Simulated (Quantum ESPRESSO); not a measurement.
# Calculated records

**SiPb2 (Fm-3m): zone-centre phonons**

Symmetry: Fm-3m, No. 225, cubic system. The conventional cell has a = 6.907 Å, b = 6.907 Å, c = 6.907 Å, α = 90.00°, β = 90.00°, γ = 90.00°. Si has 8 Pb at 2.99 Å nearest. Nearest to Pb lie 4 Si at 2.99 Å. Farther neighbours are not listed.

```yaml
method: DFT LDA, scalar-relativistic, plane waves, PseudoDojo norm-conserving pseudopotentials
program: Quantum ESPRESSO 7.5
settings_of_one_run: cutoff 48 Ry, 8×8×8 k-mesh, Marzari-Vanderbilt occupations, smearing width 0.02 Ry, response threshold 1.00e-18, q point (0, 0, 0)
notes: The structure was built from a prototype and need not be the compound’s stable phase. These are harmonic frequencies at zero temperature: anharmonic shifts and linewidths and thermal expansion are left out. Spin-orbit coupling is left out, which can matter for the heavy elements here. In a metal the frequencies hang on the k mesh and the smearing, most of all near Kohn anomalies. The relaxation ran at 48 Ry, under the 56 Ry recommended for these files; the stress of so short a basis can leave the cell about one per cent too small.
space_group_after_relaxation: Fm-3m
volume_per_atom: 27.5 Å³
highest_optical_zone_centre_mode_no_lo_to_term: 177.2 cm⁻¹
lowest_optical_zone_centre_mode: 72.6 cm⁻¹
imaginary_optical_modes_at_the_zone_centre_no_q_mesh_in_this_session: none
```

At the LDA level the optical modes of SiPb2 (Fm-3m) at the zone centre run from 73 to 177 cm⁻¹. Of the 6 optical modes, 3 are Raman active alone and 3 are infrared active alone; inversion symmetry keeps the two sets apart.

Measured cost of this study's runs, whether or not they are used above (LDA, SiPb2, 3 atoms, cutoff 48 Ry), on shared hosts:

| program | run | k-mesh | hardware | runs | wall time |
| --- | --- | --- | --- | --- | --- |
| Quantum ESPRESSO's pw.x | SCF | 4×4×4 | 4 MPI ranks of Arm Neoverse N1 | 1 | 6.6 s |
| Quantum ESPRESSO's pw.x | cell relaxation | 8×8×8 | 4 MPI ranks of Arm Neoverse N1 | 1 | 2 min |
| Quantum ESPRESSO's pw.x | SCF | 8×8×8 | 4 MPI ranks of Arm Neoverse N1 | 1 | 31 s |
| Quantum ESPRESSO's ph.x | phonons by linear response | 8×8×8 | 4 MPI ranks of Arm Neoverse N1 | 1 | 14 min |
| Quantum ESPRESSO's dynmat.x | zone-centre modes, IR and Raman | 8×8×8 | 1 thread of Arm Neoverse N1 | 2 | 0.51 to 0.58 s each |
| Quantum ESPRESSO's dynmat.x | zone-centre modes, IR and Raman (altered settings) | 8×8×8 | 1 thread of Arm Neoverse N1 | 1 | 0.5 s |

Each time is that of one step. Some steps read the files of earlier runs, which need not all be listed here.

[Host names and launcher messages were left out of these logs when they were recorded.]

[Logs are printed without paths, hosts, clocks, repeated set-up lines and the standing remarks that a program may print on its own settings, such as how far it seeks lower states.]

[Hosts, paths, dates, database ids (printed as entryN), source tags and the programs' standing remarks are cut or masked in the printed files.]
